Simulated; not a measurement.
# Simulated STM of Rh(110)-(1x2)-O, top site

What would an STM show on Rh(110)-(1x2)-O, top site at several biases?

Calculated with an electronic-structure code; plane-wave DFT, PBE-D3(BJ), built-in PAW, in the first sound run; inputs show where later runs differ.

This is a report of a sequence of runs, with most program output left out.

### 1. The starting structure

The cell holds 11 atoms: 10 Rh and 1 O. Cell: a = 7.600 Å, b = 2.687 Å, c = 24.495 Å, α = 90.0°, β = 90.0°, γ = 90.0°. Vacuum lies along c.

### 2. Relaxation

The structure is relaxed first, because levels and dipoles at a surface follow the positions of the outer atoms.

The input, input.yaml:

```yaml
crystal:
  lattice:
    - [7.6, 0.0, 0.0]
    - [0.0, 2.6870057685, 0.0]
    - [0.0, 0.0, 24.4952036547]
  atoms:
    - { symbol: Rh, position: [0.0, 0.0, 0.3470067087] }
    - { symbol: Rh, position: [0.5, 0.0, 0.3470067087] }
    - { symbol: Rh, position: [0.25, 0.5, 0.4018542986] }
    - { symbol: Rh, position: [0.75, 0.5, 0.4018542986] }
    - { symbol: Rh, position: [0.0, 0.0, 0.4567018885] }
    - { symbol: Rh, position: [0.5, 0.0, 0.4567018885] }
    - { symbol: Rh, position: [0.25, 0.5, 0.5115494784] }
    - { symbol: Rh, position: [0.75, 0.5, 0.5115494784] }
    - { symbol: Rh, position: [0.0, 0.0, 0.5663970683] }
    - { symbol: Rh, position: [0.5, 0.0, 0.5663970683] }
    - { symbol: O, position: [0.0, 0.0, 0.6529932913] }
kpoints:
  mp_grid: { grid: [4, 10, 1] }
hamiltonian:
  xc: pbe
  dispersion: d3bj
scf:
  occupations: { method: fermi_dirac, width: 0.1 }
  convergence: { dr2_threshold: 1.0e-08 }
efield:
  axis: 3
  dipole_correction: true
  ramp_position: 0.97
  ramp_width: 0.06
relax:
  f_tol: 0.015
  max_steps: 90
  constraints: [{ sites: [0, 1, 2, 3] }]
output:
  write_potential: true
  write_density: true
  volumetric_format: npy
```

Command:

```bash
$ dft run input.yaml --threads 4 --pin off --max-ram 6144MiB --backend cpu --events-out ev --progress --plain --runs-dir out
```

The job ended after 1.9 min (4 threads of AMD EPYC 7B13 (Zen 3), shared host; peak memory 1.7 GiB).

This run has no spin polarisation, although Rh can carry a moment.

The steps of the relaxation:

```tsv
step	energy less that of the first step (eV)	largest force component (eV/Å)
1	0.0000	4.4532
2	-1.1930	3.2946
3	-0.9617	8.1528
4	-1.4564	0.8875
5	-1.4863	0.2021
6	-1.4877	0.0097
```

Relaxation step 3 was tried and not accepted.

The run keeps the 4 symmetry operations that it works with, so distortions that break them were not tested.

The atoms that moved most (Å):

```tsv
atom	dx	dy	dz	length
O11	0.000	0.000	-0.375	0.375
Rh10	0.000	0.000	-0.130	0.130
Rh8	0.051	0.000	0.062	0.080
Rh7	-0.051	0.000	0.062	0.080
Rh5	0.000	0.000	-0.047	0.047
Rh9	0.000	0.000	0.030	0.030
Rh6	0.000	0.000	-0.021	0.021
```

This step gave:

| Item | Value |
| --- | --- |
| energy at zero smearing | -64592.9441 eV |
| work function, upper face | 6.252 eV |
| work function, lower face | 4.647 eV |
| dipole along the normal | -0.1812 e·Å |
| step between the vacuum levels | 1.605 eV |

The relaxation took 6 steps and lowered the energy by 1.5 eV; the largest force on the free atoms ends at 0.0097 eV/Å.

The work function of the upper face is 6.25 eV.

### 3. Images and spectra

This step: plane-wave DFT, PBE-D3(BJ), built-in PAW; Tersoff-Hamann images.

In the Tersoff-Hamann model the current follows the density of the states between the Fermi level and the bias, at the tip's place. That density is a faint tail, so the mesh is dense, empty bands are added and converged tightly, and narrow windows give the spectrum.

The input, input.yaml:

```yaml
crystal:
  lattice:
    - [7.6, 0.0, 0.0]
    - [0.0, 2.6870057685, 0.0]
    - [0.0, 0.0, 24.4952036547]
  atoms:
    - { symbol: Rh, position: [0.0, 0.0, 0.3470067087] }
    - { symbol: Rh, position: [0.5, 0.0, 0.3470067087] }
    - { symbol: Rh, position: [0.25, 0.5, 0.4018542986] }
    - { symbol: Rh, position: [0.75, 0.5, 0.4018542986] }
    - { symbol: Rh, position: [0.0, 0.0, 0.4547721294] }
    - { symbol: Rh, position: [0.5, 0.0, 0.455855535] }
    - { symbol: Rh, position: [0.2433544947, 0.5, 0.5140803036] }
    - { symbol: Rh, position: [0.7566455053, 0.5, 0.5140803036] }
    - { symbol: Rh, position: [0.0, 0.0, 0.5676082604] }
    - { symbol: Rh, position: [0.5, 0.0, 0.5611071455] }
    - { symbol: O, position: [0.0, 0.0, 0.637698559] }
kpoints:
  mp_grid: { grid: [8, 22, 1] }
hamiltonian:
  xc: pbe
  dispersion: d3bj
scf:
  occupations: { method: fermi_dirac, width: 0.05 }
  convergence: { dr2_threshold: 1.0e-09 }
  n_extra_bands: 23
efield:
  axis: 3
  dipole_correction: true
  ramp_position: 0.97
  ramp_width: 0.06
output:
  band_densities:
    - { e_range: [-0.2, 0] }
    - { e_range: [-0.7, 0] }
    - { e_range: [-1.5, 0] }
    - { e_range: [0, 0.2] }
    - { e_range: [0, 0.7] }
    - { e_range: [0, 1.5] }
    - { e_range: [-2.0, -1.8] }
    - { e_range: [-1.8, -1.6] }
    - { e_range: [-1.6, -1.4] }
    - { e_range: [-1.4, -1.2] }
    - { e_range: [-1.2, -1.0] }
    - { e_range: [-1.0, -0.8] }
    - { e_range: [-0.8, -0.6] }
    - { e_range: [-0.6, -0.4] }
    - { e_range: [-0.4, -0.2] }
    - { e_range: [0.2, 0.4] }
    - { e_range: [0.4, 0.6] }
    - { e_range: [0.6, 0.8] }
    - { e_range: [0.8, 1.0] }
    - { e_range: [1.0, 1.2] }
    - { e_range: [1.2, 1.4] }
    - { e_range: [1.4, 1.6] }
    - { e_range: [1.6, 1.8] }
    - { e_range: [1.8, 2.0] }
  band_residual_tolerance: 0.0001
  dos: { projected: true, e_range: [-5, 4] }
  write_potential: true
  write_density: true
  volumetric_format: npy
```

The job ended after 2.3 min (4 threads; peak memory 3.7 GiB).

This step gave:

* energy at zero smearing: -64592.9080 eV
* work function, upper face: 6.246 eV
* work function, lower face: 4.642 eV
* dipole along the normal: -0.1811 e·Å
* decay constant at -0.2 V: 1.451 Å⁻¹
* decay constant at -0.7 V: 1.466 Å⁻¹
* decay constant at -1.5 V: 1.482 Å⁻¹
* decay constant at +0.2 V: 1.439 Å⁻¹
* decay constant at +0.7 V: 1.402 Å⁻¹
* decay constant at +1.5 V: 1.317 Å⁻¹
* step between the vacuum levels: 1.604 eV

Tip height over the top atom over a1 and a2. Constant current at the density 1.036e-06 e/Å^3, sample bias +0.7 V.

Values in Å, 12 rows by 16 columns, each cell a mean:
```
3.73 3.70 3.64 3.52 3.39 3.26 3.20 3.20 3.20 3.20 3.22 3.31 3.44 3.58 3.66 3.71
3.73 3.70 3.64 3.52 3.38 3.26 3.20 3.20 3.20 3.20 3.22 3.30 3.44 3.58 3.66 3.72
3.73 3.70 3.63 3.51 3.37 3.25 3.20 3.19 3.20 3.19 3.21 3.29 3.43 3.57 3.66 3.72
3.73 3.70 3.63 3.51 3.37 3.25 3.19 3.19 3.19 3.19 3.20 3.29 3.42 3.57 3.66 3.72
3.74 3.70 3.63 3.50 3.36 3.24 3.19 3.19 3.19 3.18 3.20 3.28 3.42 3.56 3.66 3.72
3.74 3.70 3.63 3.50 3.36 3.24 3.18 3.18 3.19 3.18 3.20 3.28 3.41 3.56 3.66 3.72
3.74 3.70 3.63 3.50 3.36 3.24 3.18 3.19 3.19 3.18 3.20 3.28 3.42 3.56 3.66 3.72
3.73 3.70 3.63 3.51 3.36 3.24 3.19 3.19 3.19 3.19 3.20 3.28 3.42 3.57 3.66 3.72
3.73 3.70 3.63 3.51 3.37 3.25 3.19 3.19 3.19 3.19 3.21 3.29 3.43 3.57 3.66 3.72
3.73 3.70 3.63 3.52 3.38 3.26 3.20 3.20 3.20 3.19 3.21 3.30 3.43 3.57 3.66 3.72
3.73 3.70 3.64 3.52 3.38 3.26 3.20 3.20 3.20 3.20 3.22 3.31 3.44 3.58 3.66 3.71
3.73 3.70 3.64 3.52 3.39 3.27 3.20 3.20 3.20 3.20 3.22 3.31 3.44 3.58 3.66 3.71
```
Columns: a1 from 0 to 0.963; rows upwards: a2 from 0 to 0.944.

Tip height over the top atom over a1 and a2. Constant current at the density 2.515e-06 e/Å^3, sample bias +1.5 V.

Values in Å, 12 rows by 16 columns, each cell a mean:
```
3.73 3.70 3.62 3.50 3.38 3.31 3.29 3.31 3.32 3.31 3.29 3.33 3.43 3.56 3.66 3.72
3.72 3.69 3.62 3.50 3.38 3.30 3.29 3.31 3.32 3.30 3.29 3.32 3.42 3.55 3.65 3.71
3.71 3.68 3.61 3.49 3.37 3.30 3.29 3.31 3.32 3.30 3.29 3.32 3.41 3.54 3.64 3.70
3.70 3.67 3.59 3.48 3.36 3.29 3.29 3.31 3.31 3.30 3.28 3.31 3.40 3.53 3.63 3.69
3.69 3.66 3.58 3.47 3.35 3.29 3.29 3.31 3.31 3.30 3.28 3.31 3.39 3.52 3.62 3.68
3.69 3.65 3.58 3.46 3.35 3.29 3.29 3.31 3.31 3.30 3.28 3.30 3.39 3.52 3.61 3.67
3.69 3.66 3.58 3.46 3.35 3.29 3.29 3.31 3.31 3.30 3.28 3.30 3.39 3.52 3.62 3.68
3.70 3.66 3.59 3.47 3.36 3.29 3.29 3.31 3.31 3.30 3.28 3.31 3.40 3.53 3.62 3.68
3.71 3.68 3.60 3.48 3.37 3.30 3.29 3.31 3.32 3.30 3.29 3.32 3.41 3.54 3.64 3.70
3.72 3.69 3.61 3.49 3.37 3.30 3.29 3.31 3.32 3.30 3.29 3.32 3.42 3.55 3.65 3.71
3.73 3.70 3.62 3.50 3.38 3.31 3.29 3.31 3.32 3.31 3.29 3.33 3.43 3.56 3.66 3.72
3.73 3.70 3.63 3.51 3.38 3.31 3.30 3.31 3.32 3.31 3.29 3.33 3.43 3.56 3.66 3.72
```
Columns: a1 from 0 to 0.963; rows upwards: a2 from 0 to 0.944.

Tip height over the top atom over a1 and a2. Constant current at the density 5.986e-07 e/Å^3, sample bias -0.7 V.

Ten even steps from '0' (3.11 Å) to '9' (3.77 Å):
```
999876532100000000123567899
999876532100000000123567899
999876532100000000123567899
999876532100000000123567899
999876532100000000123567899
999876532100000000123567899
999876532100000000123567899
999876532100000000123567899
999876532100000000123567899
999876532100000000123567899
999876532100000000123567899
999876532100000000123567899
999876532100000000123567899
999876532100000000123567899
999876532100000000123567899
999876532100000000123567899
999876532100000000123567899
999876532100000000123567899
```
Columns: a1 from 0 to 0.963; rows upwards: a2 from 0 to 0.944.

Tip height over the top atom over a1 and a2. Constant current at the density 8.956e-07 e/Å^3, sample bias -1.5 V.

Ten even steps from '0' (3.13 Å) to '9' (3.75 Å):
```
999876532100000000123567899
999876532100000000123567899
999876532100000000123567899
999876532100000000123567899
999876532100000000123567899
999876532100000000123567899
999876532100000000123567899
999876532100000000123567899
999876532100000000123567899
999876532100000000123567899
999876532100000000123567899
999876532100000000123567899
999876532100000000123567899
999876532100000000123567899
999876532100000000123567899
999876532100000000123567899
999876532100000000123567899
999876532100000000123567899
```
Columns: a1 from 0 to 0.963; rows upwards: a2 from 0 to 0.944.

Density over a1 and a2. Constant height 3.5 Å over the top atom, sample bias -0.2 V.

Ten even steps from '_' (0.83 × 1e-7 e/Å³) to '@' (5.30 × 1e-7 e/Å³):
```
@@%%%%##**==--::....________________....::--==**##%%%%
@@@@%%##**==--::....________________....::--==**##%%@@
@@@@%%##**==--::....________________....::--==**##%%@@
@@@@%%##**==--::....________________....::--==**##%%@@
@@@@%%##**==--::....________________....::--==**##%%@@
@@@@%%##**==--::..____________________..::--==**##%%@@
@@@@%%##**==--::..____________________..::--==**##%%@@
@@@@%%##**==--::..____________________..::--==**##%%@@
@@@@%%##**==--::..____________________..::--==**##%%@@
@@@@%%##**==--::..____________________..::--==**##%%@@
@@@@%%##**==--::..____________________..::--==**##%%@@
@@@@%%##**==--::..____________________..::--==**##%%@@
@@@@%%##**==--::....________________....::--==**##%%@@
@@@@%%##**==--::....________________....::--==**##%%@@
@@@@%%##**==--::....________________....::--==**##%%@@
@@@@%%##**==--::....________________....::--==**##%%@@
@@%%%%##**==--::....________________....::--==**##%%%%
@@%%%%##**==--::....________________....::--==**##%%%%
```
Columns: a1 from 0 to 0.963; rows upwards: a2 from 0 to 0.944.

The local density of states 4 A over the top atom by energy, zero at the Fermi level; values in e/(Å³ eV):

```tsv
energy (eV)	mean over the cell	over O (atom 11)	over Rh (atom 9)
-1.90	1.3e-7	3.5e-7	3.5e-7
-1.70	1.2e-7	3.1e-7	3.1e-7
-1.50	8.5e-8	1.8e-7	1.8e-7
-1.30	8.6e-8	1.6e-7	1.6e-7
-1.10	4.5e-8	1.0e-7	1.0e-7
-0.90	6.6e-8	1.4e-7	1.4e-7
-0.70	1.3e-7	2.8e-7	2.8e-7
-0.50	1.4e-7	2.9e-7	2.9e-7
-0.30	2.1e-7	4.5e-7	4.5e-7
-0.10	2.9e-7	5.3e-7	5.3e-7
0.10	2.2e-7	3.5e-7	3.5e-7
0.30	3.0e-7	5.4e-7	5.4e-7
0.50	5.7e-7	1.1e-6	1.1e-6
0.70	4.1e-7	7.5e-7	7.5e-7
0.90	4.1e-7	5.9e-7	5.9e-7
1.10	5.0e-7	9.1e-7	9.1e-7
1.30	7.4e-7	1.3e-6	1.3e-6
1.50	1.1e-6	1.9e-6	1.9e-6
1.70	1.1e-6	2.2e-6	2.2e-6
1.90	2.2e-6	4.9e-6	4.9e-6
```

States from -1.5 to 0 eV. Table of planar mean of the window's density by height over the top atom:

```tsv
height over the top atom (Å)	planar mean of the window's density (e/Å³)
1.50	4.4e-4
1.75	1.9e-4
2.00	8.8e-5
2.25	4.0e-5
2.50	1.9e-5
2.75	8.7e-6
3.00	4.0e-6
3.25	1.9e-6
3.50	9.0e-7
3.75	4.2e-7
4.00	2.0e-7
4.25	9.7e-8
4.50	4.6e-8
4.75	2.2e-8
5.00	1.1e-8
5.25	5.2e-9
5.50	2.5e-9
5.75	1.2e-9
6.00	6.0e-10
6.25	2.9e-10
6.50	1.4e-10
6.75	6.3e-11
7.00	2.8e-11
```

Projected DOS per atom over height of the atomic layer and energy from the Fermi level. Layers: Rh2 Rh2 Rh2 Rh2 Rh2 O from below.

Ten even steps from '_' (0.04 states/eV) to '@' (2.49 states/eV), each cell a mean:
```
____________
____________
__..________
____________
..__________
________....
________..__
::::--::--..
######**##==
@@##++####--
%%**==++++::
@@++++**++::
%%==++==++..
@@--====**..
##++++++==::
@@##%%%%**::
**++****==::
****++**==::
**%%==****::
--++==****--
--**++**++--
::**%%++====
```
Columns: height of the atomic layer (Å) from 8.5 to 15.6 (not evenly spaced); rows upwards: energy from the Fermi level (eV) from -4.97 to 3.92.

Band density in the ca plane at fractional y = 0.000, with atoms of Rh and O within 0.2 Å of it.

Values in Å⁻³, 11 rows by 16 columns, each cell a mean:
```
0.02 0.23 0.24 0.01 0.11 0.03 0.03 0.08 0.03 0.04 0.00 0.00 0.00 0.00 0.00 0.00
0.01 0.03 0.02 0.00 0.01 0.00 0.00 0.01 0.00 0.00 0.00 0.00 0.00 0.00 0.00 0.00
0.00 0.00 0.00 0.00 0.00 0.00 0.00 0.00 0.00 0.00 0.00 0.00 0.00 0.00 0.00 0.00
0.00 0.01 0.00 0.00 0.01 0.01 0.00 0.01 0.01 0.00 0.00 0.00 0.00 0.00 0.00 0.00
0.00 0.08 0.08 0.01 0.08 0.02 0.10 0.16 0.02 0.00 0.00 0.00 0.00 0.00 0.00 0.00
0.00 0.13 0.15 0.01 0.11 0.02 0.14 0.27 0.01 0.00 0.00 0.00 0.00 0.00 0.00 0.00
0.00 0.05 0.04 0.00 0.05 0.01 0.05 0.09 0.01 0.00 0.00 0.00 0.00 0.00 0.00 0.00
0.00 0.01 0.00 0.00 0.00 0.00 0.00 0.01 0.00 0.00 0.00 0.00 0.00 0.00 0.00 0.00
0.00 0.01 0.00 0.00 0.00 0.00 0.00 0.00 0.00 0.00 0.00 0.00 0.00 0.00 0.00 0.00
0.01 0.06 0.05 0.00 0.03 0.01 0.01 0.02 0.01 0.01 0.00 0.00 0.00 0.00 0.00 0.00
0.02 0.29 0.32 0.02 0.16 0.06 0.03 0.10 0.04 0.05 0.00 0.00 0.00 0.00 0.00 0.00
```
Columns run along c (16.0 Å, from fractional 0.28 to 0.93 of the cell), rows up along a (7.6 Å). Atoms in or near the plane, at fractional coordinates: Rh at (0.35, 0.00), Rh at (0.35, 0.50), Rh at (0.45, 0.00), Rh at (0.46, 0.50), Rh at (0.57, 0.00), Rh at (0.56, 0.50), O at (0.64, 0.00).

Band density in the ca plane at fractional y = 0.000, with atoms of Rh and O within 0.2 Å of it.

Ten steps, logarithmic in the rise over the least value, from '0' (0.0 Å⁻³) to '9' (1.1 Å⁻³), each cell a mean:
```
12579997314687542246752366310000000000000000
12467775212576421136652233200000000000000000
01244442011243211013321011000000000000000000
01122211111111111101110000000000000000000000
00111111121100112110000000000000000000000000
00111111111101111111111000000000000000000000
01123321011122111122332100000000000000000000
01346653101355311256653200000000000000000000
12468886313577421588874210000000000000000000
12478997423587422589974210000000000000000000
12478997313587522589975210000000000000000000
02357775202566411467764210000000000000000000
01234432001233210134443100000000000000000000
00122211111111111111221000000000000000000000
00111111121100112111110000000000000000000000
00111111111100111110100000000000000000000000
01233321011222111012211000000000000000000000
12356654102455311124541122100000000000000000
12468886313677532246752355310000000000000000
12579997415788643336852477410000000000000000
```
Columns run along c (16.0 Å, from fractional 0.28 to 0.93 of the cell), rows up along a (7.6 Å). Atoms in or near the plane, at fractional coordinates: Rh at (0.35, 0.00), Rh at (0.35, 0.50), Rh at (0.45, 0.00), Rh at (0.46, 0.50), Rh at (0.57, 0.00), Rh at (0.56, 0.50), O at (0.64, 0.00).

Band density in the ca plane at fractional y = 0.000, with atoms of Rh and O within 0.2 Å of it.

Values in Å⁻³, 11 rows by 16 columns, each cell a mean:
```
0.0 0.7 0.8 0.1 0.7 0.2 0.1 0.5 0.1 0.2 0.0 0.0 0.0 0.0 0.0 0.0
0.0 0.1 0.1 0.0 0.1 0.0 0.0 0.1 0.0 0.0 0.0 0.0 0.0 0.0 0.0 0.0
0.0 0.0 0.0 0.0 0.0 0.0 0.0 0.0 0.0 0.0 0.0 0.0 0.0 0.0 0.0 0.0
0.0 0.1 0.1 0.0 0.1 0.0 0.0 0.1 0.0 0.0 0.0 0.0 0.0 0.0 0.0 0.0
0.0 0.6 0.6 0.1 0.5 0.1 0.4 0.7 0.1 0.0 0.0 0.0 0.0 0.0 0.0 0.0
0.1 1.0 1.2 0.1 0.8 0.2 0.7 1.3 0.1 0.0 0.0 0.0 0.0 0.0 0.0 0.0
0.0 0.4 0.3 0.0 0.3 0.1 0.2 0.4 0.1 0.0 0.0 0.0 0.0 0.0 0.0 0.0
0.0 0.0 0.0 0.0 0.0 0.0 0.0 0.0 0.0 0.0 0.0 0.0 0.0 0.0 0.0 0.0
0.0 0.0 0.0 0.0 0.0 0.0 0.0 0.0 0.0 0.0 0.0 0.0 0.0 0.0 0.0 0.0
0.0 0.2 0.2 0.0 0.2 0.1 0.0 0.2 0.0 0.0 0.0 0.0 0.0 0.0 0.0 0.0
0.1 0.9 1.0 0.1 0.9 0.2 0.1 0.5 0.2 0.3 0.0 0.0 0.0 0.0 0.0 0.0
```
Columns run along c (16.0 Å, from fractional 0.28 to 0.93 of the cell), rows up along a (7.6 Å). Atoms in or near the plane, at fractional coordinates: Rh at (0.35, 0.00), Rh at (0.35, 0.50), Rh at (0.45, 0.00), Rh at (0.46, 0.50), Rh at (0.57, 0.00), Rh at (0.56, 0.50), O at (0.64, 0.00).

By hand: a state at energy E under a flat barrier decays with κ = 0.512 √(barrier in eV) Å⁻¹. For the window at +0.2 V the mean barrier is 6.25 − (+0.10) = 6.15 eV, so κ = 1.27 Å⁻¹ for states at the zone centre; the fit gives 1.44 Å⁻¹. It is larger, as for states with momentum along the surface, which decay faster.

Over the biases and setpoints the corrugation runs from 0.46 to 0.68 Å.

(Part 1 of 2 ends here.)

[Logs are printed without paths, hosts, clocks, repeated set-up lines and the standing remarks that a program may print on its own settings, such as how far it seeks lower states.]

[Hosts, paths, dates, database ids (printed as entryN), source tags and the programs' standing remarks are cut or masked in the printed files.]
